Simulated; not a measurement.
**Be chain started as a strip of triangles: one chain at several levels of theory**

Wanted: the relaxed geometry and the open channels of the Be chain started as a strip of triangles, by several methods.

Program: an electronic-structure code. Level of theory: DFT PBE, plane waves, PAW; relaxation of a chain's period, in the first sound run; inputs show where later runs differ. Results are calculated unless marked as measured.

## Step 1: Set-up

The cell holds 2 atoms: 2 Be. Its edges and angles: a = 9.000 Å, b = 7.500 Å, c = 1.879 Å, α = 90.0°, β = 90.0°, γ = 90.0°. Vacuum lies along a and b. The structure's axis is c.

## Step 2: Relaxation of atoms and period, level PBE, cutoff 420 eV

Band widths follow the bond lengths, so the chain is relaxed first. The atoms and the third cell vector are free; the box across stays fixed as vacuum. Moments are seeded so that a magnetic state can form if it lies lower. A Fermi-Dirac smearing is set since the result may be a metal. The pressure printed is a third of the stress's trace over the whole box, vacuum included; only the stress along the axis is relaxed.

input.yaml reads:

```yaml
crystal:
  lattice:
    - [9.0, 0.0, 0.0]
    - [0.0, 7.5, 0.0]
    - [0.0, 0.0, 1.87872]
  atoms:
    - { symbol: Be, position: [0.410826667, 0.5, 0.0], spin: 0.5 }
    - { symbol: Be, position: [0.589173333, 0.5, 0.5], spin: 0.5 }
magnetization:
  spin_polarized: true
kpoints:
  mp_grid: { grid: [1, 1, 43] }
scf:
  occupations: { method: fermi_dirac, width: 0.05 }
hamiltonian:
  xc: pbe
relax:
  cell: { fix: [a, b, alpha, beta, gamma] }
  max_steps: 60
```

Run with:

```sh
dft run input.yaml --threads 4 --pin off --max-ram 8192MiB --backend cpu --events-out ev --progress --plain --runs-dir out
```

Numbers of over 12 decimals in the logs are rounded to 6 here.

What it wrote:

```text
Engine: dft, x86_64-unknown-linux-gnu
Pseudopotentials: kind: paw
Pseudopotential: Be, paw, valence charge 2, recommended cutoff 420 eV (normal), Be.paw
Functional definition: PBE
  parameter kappa = 0.804
  parameter beta = 0.066725
  exchange = pbe_x(kappa = kappa, mu = beta*pi^2/3)
  correlation = pbe_c(beta = beta)
Crystal: 2 atoms, lattice volume = 126.814 Å³
Basis set: ecut = 420 eV, 2465 PW (Γ), exchange–correlation on 128×108×30 points (8 copies of the dense FFT grid, shifted against one another)
Bands: 7, of which v1, the nominal top of the filled ones, is band 2 counted from 1 (1 counted from 0)
Symmetry: 8 space group operations
Space group: Pmma (ITA 51), of the structure as read, at distance tolerance 5.0e-5 Å
Magnetic group: BNS 51.289 (UNI 387), of the structure as read, at distance tolerance 5.0e-5 Å
k-points: 22 of 43
Non-local potential: Be, projectors of the file, l = 0: 2, l = 1: 2, l = 2: 1
PAW form: soft (Blöchl's): semilocal exchange-correlation on the pseudo side does not see the compensation charge
PAW one-centre angular grid: Be, 110 points (default); XC on 64 Gauss nodes
Initial density: superposition of atomic densities (neutral atoms: chi_scale 0, normalization atom)
Starting moments: Σ|m| = 1 μB on 2 of 2 sites
Initial wavefunctions: pseudopotential atomic-orbital guess
Functional: x = pbe(κ = 0.804, μ = 0.219515), c = pbe(β = 0.066725)
SCF iter   1: F=—  HF=-183.038380 eV  |F-HF|=—  |Δ(HF+E_count)|=         —  Δρ=2.05e-2 (↑1.98e-2 ↓2.05e-2)  dr2=5.09e0  dr2_m=1.78e-2  M=0.676 μB ∫|m|=0.676 μB  β_m=0.30  ethr=3.10e-3  ⟨swp⟩=7.2  Hψ=3429  notcnv=0
preconditioner: auto → LDOS  [metal: Δε(μ)=0.113 eV  Ē_g=9.593 eV  σ=0.050 eV  W_gap=0.44  n_scr=10 (ndim 8)  ℏωp=6.6 eV  f_vac=0.477  D(μ)=0.99/eV (n_scr^D=8)]
spin=Collinear: LDOS preconditioning applied to the charge; magnetization (m = ρ↑ − ρ↓) channel mixes plain (no charge-response kernel on spin).
SCF iter   2: F=—  HF=-181.881170 eV  |F-HF|=—  |Δ(HF+E_count)|=    1.16e0  Δρ=1.26e-2 (↑1.25e-2 ↓1.26e-2)  dr2=2.00e0  dr2_m=1.13e-2  M=0.595 μB ∫|m|=0.595 μB  β_m=0.30  ethr=3.10e-3  ⟨swp⟩=2.6  Hψ=949  notcnv=0  defer=24
SCF iter   3: F=—  HF=-181.195975 eV  |F-HF|=—  |Δ(HF+E_count)|=   6.85e-1  Δρ=5.33e-3 (↑5.33e-3 ↓4.72e-3)  dr2=1.45e-1  dr2_m=5.86e-3  M=0.532 μB ∫|m|=0.532 μB  β_m=0.30  ethr=3.10e-3  ⟨swp⟩=3.3  Hψ=819  notcnv=0  defer=24
SCF iter   4: F=—  HF=-181.242375 eV  |F-HF|=—  |Δ(HF+E_count)|=   4.64e-2  Δρ=3.63e-3 (↑1.88e-3 ↓3.63e-3)  dr2=6.30e-2  dr2_m=5.29e-3  M=0.447 μB ∫|m|=0.447 μB  β_m=0.30  ethr=3.10e-3  ⟨swp⟩=2.6  Hψ=734  notcnv=0  defer=24
SCF iter   5: F=—  HF=-181.243103 eV  |F-HF|=—  |Δ(HF+E_count)|=   7.28e-4  Δρ=2.36e-3 (↑2.36e-3 ↓2.22e-3)  dr2=4.79e-3  dr2_m=4.44e-3  M=0.412 μB ∫|m|=0.412 μB  β_m=0.30  ethr=1.57e-3  ⟨swp⟩=2.7  Hψ=564  notcnv=0  defer=23
SCF iter   6: F=—  HF=-181.255318 eV  |F-HF|=—  |Δ(HF+E_count)|=   1.22e-2  Δρ=1.86e-3 (↑1.53e-3 ↓1.86e-3)  dr2=1.90e-3  dr2_m=3.19e-3  M=0.376 μB ∫|m|=0.376 μB  β_m=0.30  ethr=1.20e-4  ⟨swp⟩=2.7  Hψ=582  notcnv=0  defer=23
SCF iter   7: F=—  HF=-181.259365 eV  |F-HF|=—  |Δ(HF+E_count)|=   4.05e-3  Δρ=1.47e-3 (↑1.47e-3 ↓1.46e-3)  dr2=3.30e-5  dr2_m=2.47e-3  M=0.347 μB ∫|m|=0.347 μB  β_m=0.30  ethr=4.75e-5  ⟨swp⟩=2.7  Hψ=545  notcnv=0  defer=23
SCF iter   8: F=—  HF=-181.262657 eV  |F-HF|=—  |Δ(HF+E_count)|=   3.29e-3  Δρ=1.33e-3 (↑1.31e-3 ↓1.33e-3)  dr2=3.19e-5  dr2_m=2.02e-3  M=0.317 μB ∫|m|=0.317 μB  β_m=0.30  ethr=8.26e-7  ⟨swp⟩=2.0  Hψ=510  notcnv=0  defer=23
SCF iter   9: F=—  HF=-181.265101 eV  |F-HF|=—  |Δ(HF+E_count)|=   2.44e-3  Δρ=1.25e-3 (↑1.16e-3 ↓1.25e-3)  dr2=7.30e-5  dr2_m=1.68e-3  M=0.288 μB ∫|m|=0.288 μB  β_m=0.30  ethr=7.98e-7  ⟨swp⟩=2.0  Hψ=488  notcnv=0  defer=23
SCF iter  10: F=—  HF=-181.267032 eV  |F-HF|=—  |Δ(HF+E_count)|=   1.93e-3  Δρ=1.10e-3 (↑1.10e-3 ↓1.09e-3)  dr2=1.07e-5  dr2_m=1.39e-3  M=0.264 μB ∫|m|=0.264 μB  β_m=0.30  ethr=7.98e-7  ⟨swp⟩=2.0  Hψ=487  notcnv=0  defer=23
SCF iter  11: F=—  HF=-181.268619 eV  |F-HF|=—  |Δ(HF+E_count)|=   1.59e-3  Δρ=1.00e-3 (↑9.97e-4 ↓1.00e-3)  dr2=1.76e-6  dr2_m=1.16e-3  M=0.242 μB ∫|m|=0.242 μB  β_m=0.30  ethr=2.67e-7  ⟨swp⟩=2.0  Hψ=517  notcnv=0  defer=23
SCF iter  12: F=—  HF=-181.269929 eV  |F-HF|=—  |Δ(HF+E_count)|=   1.31e-3  Δρ=9.11e-4 (↑9.09e-4 ↓9.11e-4)  dr2=9.78e-7  dr2_m=9.63e-4  M=0.222 μB ∫|m|=0.222 μB  β_m=0.30  ethr=4.40e-8  ⟨swp⟩=3.2  Hψ=496  notcnv=0  defer=23
SCF iter  13: F=—  HF=-181.271002 eV  |F-HF|=—  |Δ(HF+E_count)|=   1.07e-3  Δρ=8.37e-4 (↑8.15e-4 ↓8.37e-4)  dr2=3.72e-6  dr2_m=7.92e-4  M=0.204 μB ∫|m|=0.204 μB  β_m=0.30  ethr=2.45e-8  ⟨swp⟩=3.4  Hψ=587  notcnv=0  defer=23
Mixer restart at iter 13: flushing history
spin-set hold released at iteration 13 (site moments contracting): the magnetisation degrees of freedom join the quasi-Newton model from the next iteration; the mixer history was flushed
SCF iter  14: F=—  HF=-181.271878 eV  |F-HF|=—  |Δ(HF+E_count)|=   8.76e-4  Δρ=7.59e-4 (↑7.26e-4 ↓7.59e-4)  dr2=8.48e-6  dr2_m=6.40e-4  M=0.189 μB ∫|m|=0.189 μB  β_m=0.26  ethr=2.45e-8  ⟨swp⟩=3.2  Hψ=502  notcnv=0  defer=23
SCF iter  15: F=—  HF=-181.274071 eV  |F-HF|=—  |Δ(HF+E_count)|=   2.19e-3  Δρ=4.36e-4 (↑4.12e-4 ↓4.36e-4)  dr2=1.19e-5  dr2_m=2.08e-4  M=0.143 μB ∫|m|=0.143 μB  β_m=0.68  ethr=2.45e-8  ⟨swp⟩=3.6  Hψ=626  notcnv=0  defer=23
SCF iter  16: F=—  HF=-181.275144 eV  |F-HF|=—  |Δ(HF+E_count)|=   1.07e-3  Δρ=1.13e-4 (↑1.13e-4 ↓1.01e-4)  dr2=6.99e-6  dr2_m=1.29e-5  M=0.093 μB ∫|m|=0.093 μB  β_m=0.84  ethr=2.45e-8  ⟨swp⟩=4.0  Hψ=700  notcnv=0  defer=23
SCF iter  17: F=—  HF=-181.275274 eV  |F-HF|=—  |Δ(HF+E_count)|=   1.30e-4  Δρ=5.42e-5 (↑4.81e-5 ↓5.42e-5)  dr2=9.39e-7  dr2_m=2.89e-6  M=0.073 μB ∫|m|=0.073 μB  β_m=0.82  ethr=2.45e-8  ⟨swp⟩=3.2  Hψ=600  notcnv=0  defer=23
SCF iter  18: F=—  HF=-181.275304 eV  |F-HF|=—  |Δ(HF+E_count)|=   3.01e-5  Δρ=3.65e-5 (↑3.21e-5 ↓3.65e-5)  dr2=3.08e-7  dr2_m=1.34e-6  M=0.063 μB ∫|m|=0.063 μB  β_m=0.91  ethr=2.35e-8  ⟨swp⟩=3.0  Hψ=507  notcnv=0  defer=23
SCF iter  19: F=—  HF=-181.275328 eV  |F-HF|=—  |Δ(HF+E_count)|=   2.39e-5  Δρ=1.91e-5 (↑1.75e-5 ↓1.91e-5)  dr2=3.07e-8  dr2_m=3.87e-7  M=0.050 μB ∫|m|=0.050 μB  β_m=0.96  ethr=2.50e-9  ⟨swp⟩=2.8  Hψ=1099  notcnv=0
SCF iter  20: F=—  HF=-181.275342 eV  |F-HF|=—  |Δ(HF+E_count)|=   1.36e-5  Δρ=8.86e-6 (↑6.80e-6 ↓8.86e-6)  dr2=1.21e-7  dr2_m=6.21e-8  M=0.034 μB ∫|m|=0.034 μB  β_m=0.98  ethr=7.67e-10  ⟨swp⟩=5.8  Hψ=887  notcnv=0
[...]
SCF iter  10: F=-181.849649 eV  HF=-181.849649 eV  |F-HF|=4.55e-11  |Δ(HF+E_count)|=   1.51e-9  Δρ=8.41e-8 (↑8.41e-8 ↓8.05e-8)  dr2=1.66e-12  dr2_m=8.08e-12  M=0.000 μB ∫|m|=0.000 μB  β_m=1.00  ethr=1.00e-12  ⟨swp⟩=1.0  Hψ=952  notcnv=0
SCF iter  11: F=-181.849649 eV  HF=-181.849649 eV  |F-HF|=5.68e-13  |Δ(HF+E_count)|=  8.04e-11  Δρ=1.18e-8 (↑1.18e-8 ↓7.48e-9)  dr2=1.18e-13  dr2_m=9.98e-14  M=-0.000 μB ∫|m|=0.000 μB  ethr=1.00e-12  ⟨swp⟩=1.0  Hψ=840  notcnv=0
the starting moments were not kept: the SCF closed with an absolute magnetisation of 1.1e-6 μB, where they sum to 1 μB in size (2 sites). That is at most 0.1 of that sum. Measured as dr2_m measures the in/out step, that magnetisation stands 2.0e-13 eV from none, at or under the dr2_threshold of 2.0e-7 eV: it is no larger than a step whose dr2_m would equal this threshold.
SCF 3 converged in 11 iterations: F = -181.849649 eV  dr2 = 1.18e-13
  greatest PAW one-centre occupation: 0.435 electrons in one spin orbital (limit 2), on the Be atom at site 1 (counted from 0), in its partial waves of l = 0
relax step   3: F+E_penalty+E_count = -181.84964932 eV  Δ(F+E_penalty+E_count) = -1.989e-1 eV  max|allowed force component| = 2.944e-1 eV/Å  Δτ_max = 0.0328 Å  P = +1.130 GPa  Ω = 139.181 Å³  energy of the carried Pulay correction = -3.492e-4 eV  fix = [a, b, alpha, beta, gamma]  reactions: a +0.726, b +0.094 GPa  (11 SCF iters, dr2 threshold 2.00e-7 eV, accepted)
[...]
relax step   4: F+E_penalty+E_count = -181.90311145 eV  Δ(F+E_penalty+E_count) = -5.346e-2 eV  max|allowed force component| = 3.408e-2 eV/Å  Δτ_max = 0.0130 Å  P = +0.116 GPa  Ω = 145.522 Å³  energy of the carried Pulay correction = -5.160e-4 eV  fix = [a, b, alpha, beta, gamma]  reactions: a +0.213, b +0.083 GPa  (10 SCF iters, dr2 threshold 2.00e-7 eV, accepted)
[...]
relax step   5: F+E_penalty+E_count = -181.90321167 eV  Δ(F+E_penalty+E_count) = -1.002e-4 eV  max|allowed force component| = 1.249e-2 eV/Å  Δτ_max = 0.0042 Å  P = +0.071 GPa  Ω = 145.600 Å³  energy of the carried Pulay correction = -5.180e-4 eV  fix = [a, b, alpha, beta, gamma]  reactions: a +0.125, b +0.083 GPa  (9 SCF iters, dr2 threshold 7.26e-8 eV, accepted)
[...]
relax step   6: F+E_penalty+E_count = -181.90322536 eV  Δ(F+E_penalty+E_count) = -1.368e-5 eV  max|allowed force component| = 1.855e-3 eV/Å  Δτ_max = 0.0014 Å  P = +0.077 GPa  Ω = 145.646 Å³  energy of the carried Pulay correction = -5.192e-4 eV  fix = [a, b, alpha, beta, gamma]  reactions: a +0.152, b +0.082 GPa  (9 SCF iters, dr2 threshold 9.76e-9 eV, accepted)
Initial wavefunctions: pseudopotential atomic-orbital guess (no wavefunctions were taken with the density)
iter 1 solved again at ethr=7.52e-6 eV; its pass at ethr=3.10e-3 eV (dr2=3.01e-4 eV) is discarded
SCF iter   1: F=—  HF=-181.904778 eV  |F-HF|=—  |Δ(HF+E_count)|=         —  Δρ=3.31e-5 (↑3.31e-5 ↓3.31e-5)  dr2=6.72e-7  dr2_m=3.65e-13  M=-0.000 μB ∫|m|=0.000 μB  β_m=0.30  ethr=7.52e-6  ⟨swp⟩=2.2  Hψ=3850  notcnv=0
eigensolver tolerance schedule: the retry pair's looser diagonalisation over-reported the residual by 446.27 of it (diagonalisation noise at an unbounded share of the residual, at the tolerance the schedule requests for it); recorded, not acted on — ethr = c·dr2/N_el stays at c = 1.0e-1
preconditioner: auto → none  [insulator: Δε(μ)=0.132 eV  Ē_g=6.805 eV  σ=0.050 eV  W_gap=0.55  n_scr=10 (ndim 8)  ℏωp=6.2 eV  f_vac=0.520  D(μ)=1.59/eV (n_scr^D=10)  ε∞_Penn≈1.8]
SCF iter   2: F=—  HF=-181.904783 eV  |F-HF|=—  |Δ(HF+E_count)|=   4.40e-6  Δρ=2.33e-5 (↑2.33e-5 ↓2.33e-5)  dr2=3.19e-7  dr2_m=2.84e-13  M=-0.000 μB ∫|m|=0.000 μB  β_m=0.62  ethr=1.68e-8  ⟨swp⟩=2.5  Hψ=402  notcnv=0
SCF iter   3: F=—  HF=-181.904787 eV  |F-HF|=—  |Δ(HF+E_count)|=   4.65e-6  Δρ=1.56e-6 (↑1.56e-6 ↓1.56e-6)  dr2=9.04e-9  dr2_m=8.64e-14  M=-0.000 μB ∫|m|=0.000 μB  β_m=0.66  ethr=7.96e-9  ⟨swp⟩=2.0  Hψ=402  notcnv=0
SCF iter   4: F=—  HF=-181.904787 eV  |F-HF|=—  |Δ(HF+E_count)|=   1.42e-8  Δρ=4.22e-7 (↑4.22e-7 ↓4.21e-7)  dr2=1.55e-9  dr2_m=5.10e-14  M=-0.000 μB ∫|m|=0.000 μB  β_m=0.58  ethr=2.26e-10  ⟨swp⟩=2.2  Hψ=380  notcnv=0
SCF iter   5: F=—  HF=-181.904787 eV  |F-HF|=—  |Δ(HF+E_count)|=   4.45e-8  Δρ=1.23e-7 (↑1.23e-7 ↓1.22e-7)  dr2=5.59e-11  dr2_m=3.66e-14  M=-0.000 μB ∫|m|=0.000 μB  β_m=0.67  ethr=3.87e-11  ⟨swp⟩=2.2  Hψ=408  notcnv=0
SCF iter   6: F=-181.904787 eV  HF=-181.904787 eV  |F-HF|=2.19e-12  |Δ(HF+E_count)|=  6.46e-11  Δρ=3.69e-8 (↑3.69e-8 ↓3.63e-8)  dr2=7.00e-12  dr2_m=1.97e-14  M=-0.000 μB ∫|m|=0.000 μB  ethr=1.00e-12  ⟨swp⟩=5.5  Hψ=865  notcnv=0
the starting moments were not kept: the SCF closed with an absolute magnetisation of 1.1e-6 μB, where they sum to 1 μB in size (2 sites). That is at most 0.1 of that sum. Measured as dr2_m measures the in/out step, that magnetisation stands 1.3e-13 eV from none, at or under the dr2_threshold of 2.0e-11 eV: it is no larger than a step whose dr2_m would equal this threshold.
SCF 7 converged in 6 iterations: F = -181.904787 eV  dr2 = 7.00e-12
relax step   7: F+E_penalty+E_count = -181.90478722 eV  Δ(F+E_penalty+E_count) = -1.562e-3 eV  max|allowed force component| = 1.337e-3 eV/Å  Δτ_max = 0.0000 Å  P = +0.087 GPa  Ω = 145.646 Å³  fix = [a, b, alpha, beta, gamma]  reactions: a +0.156, b +0.088 GPa  stress off target by 1.76e-2 GPa on what of the cell is left free  SCF on the basis re-selected at this cell (its energy is not comparable with the rows above)  (6 SCF iters)
basis re-selected at this cell: Δ(F+E_penalty+E_count) = -1.562e-3 eV, ΔP = +0.010 GPa vs the last step (what re-selecting the basis moved, of the pressure what is left beyond the Pulay correction that the steps carried, after the strain that the cell walked since its last selection, with what the two solves' SCF thresholds leave and, on support functions, any second-order correction that the steps lacked; it is no m [...]
SCF converged after 6 iterations
Magnetization: -0.0000 μB (2.0000 up, 2.0000 down)
Absolute magnetization: 0.0000 μB (∫|ρ↑−ρ↓|, with the PAW one-centre terms)
Spin contamination: 0.0000 ħ² per cell (⟨S²⟩ above its minimum at these occupations)
Per-site moments (μB) at R_I (Å): [(-1.9084214038132096e-7, 0.850630), (-1.908421403822919e-7, 0.850630)]
Free energy (F): -181.904787 eV
Harris-Foulkes:  -181.904787 eV  (|F-HF|=2.19e-12)
Internal energy: -181.891330 eV  (E = F + TS)
E sigma→0 (E₀):  -181.898059 eV
Entropy (-TS):   -0.013457 eV (-6.728 meV/atom)
Fermi energy:    -3.094771 eV
--- Per-component energies (eV) ---
  E_band       = -21.877898
  E_kinetic    = 33.253351
  E_local      = -139.300890  (includes V_loc(G=0)·N_el)
  E_nonlocal   = 11.141895
  E_hartree    = 55.623085
  E_xc         = -34.719121
  E_vxc        = -35.149415  (∫ρ·V_xc dr)
  E_paw        = -119.310180  (= ΣΔE_a)
  E_vpaw       = -3.069022  (= ΣTr[D̂ρ^β])
  E_aug_tail   = -0.000001  (compensation charges beyond the density's cutoff)
  E_ewald      = 11.420532
  E_smearing   = -0.013457  (= −TS)
  E_closure    = -0.000000  (closes the sum)
  Σ components = -181.904787   (vs F -181.904787, Δ=0.00e0)
--- Forces (eV/Å), atoms counted from 1 ---
  atom   1  Be    -0.00133714    -0.00000000    -0.00000000
  atom   2  Be     0.00133714     0.00000000     0.00000000
  max |Σ_I F_I| component: 2.17e-19 eV/Å
--- Stress (GPa, compression-positive) ---
        0.155739       0.000000       0.000000
        0.000000       0.087574      -0.000000
        0.000000      -0.000000       0.017647
  P = ⅓ Tr σ = 0.0870 GPa (0.870 kbar)
--- Relaxed structure (6 steps of the walk, 6 accepted, 1 SCFs on fresh bases) ---
  F+E_penalty+E_count = -181.90478722 eV   max|allowed force component| = 1.337e-3 eV/Å   (the final SCF, on the basis selected at the relaxed cell)
  cell:  # Å, volume = 145.6464 Å³
    - [9.0, 0, 0]
    - [0, 7.5, 0]
    - [0, 0, 2.157725]
  atoms:
    - { symbol: Be, position: [0.402367, 0.5, 0] }
    - { symbol: Be, position: [0.597633, 0.5, 0.5] }
```

The job ended after 8.7 s (4 threads of Intel Xeon 6975P-C (Granite Rapids), shared host; peak memory 0.45 GiB).

The steps of the relaxation:

| step | energy less that of the first step (eV) | largest force component (eV/Å) | pressure (GPa) | volume (Å³) |
| --- | --- | --- | --- | --- |
| 1 | 0.0000 | 1.6983 | 4.56 | 126.81 |
| 2 | -0.3754 | 0.9177 | 2.65 | 133.00 |
| 3 | -0.5743 | 0.2944 | 1.13 | 139.18 |
| 4 | -0.6278 | 0.0341 | 0.12 | 145.52 |
| 5 | -0.6279 | 0.0125 | 0.07 | 145.60 |
| 6 | -0.6279 | 0.0019 | 0.08 | 145.65 |
| 7* | -0.6294 | 0.0013 | 0.09 | 145.65 |

Relaxation steps marked * repeat the geometry before them on a plane-wave basis chosen anew for their cell, so energy and pressure can jump there.

Forces are held to the 8 operations that the run works with; a distortion that breaks them can't arise in this run.

| cell as run | before | after | change |
| --- | --- | --- | --- |
| c (Å) | 1.879 | 2.158 | +14.9 % |

The atoms that moved most (Å, along periodic axes as changes of fractional coordinates times the final cell, across vacuum about the mean position):

| atom | dx | dy | dz | length |
| --- | --- | --- | --- | --- |
| Be1 | -0.076 | 0.000 | 0.000 | 0.076 |
| Be2 | 0.076 | 0.000 | 0.000 | 0.076 |

The relaxed structure:

```
Be
1.0
     9.00000    0.00000    0.00000
     0.00000    7.50000    0.00000
     0.00000    0.00000    2.15772
Be
2
Direct
  0.40237 0.50000 0.00000
  0.59763 0.50000 0.50000
```

This step gave:

```yaml
energy_at_zero_smearing: -181.8981 eV
cell_length_along_the_wire: 2.158 Å
```

The cell's length comes to 2.158 Å with no moment. That is +15 % against the start, more than a small adjustment.

(Part 1 of 4 ends here.)

[Logs are printed without paths, hosts, clocks, repeated set-up lines and the standing remarks that a program may print on its own settings, such as how far it seeks lower states.]

[Hosts, paths, dates, database ids (printed as entryN), source tags and the programs' standing remarks are cut or masked in the printed files.]
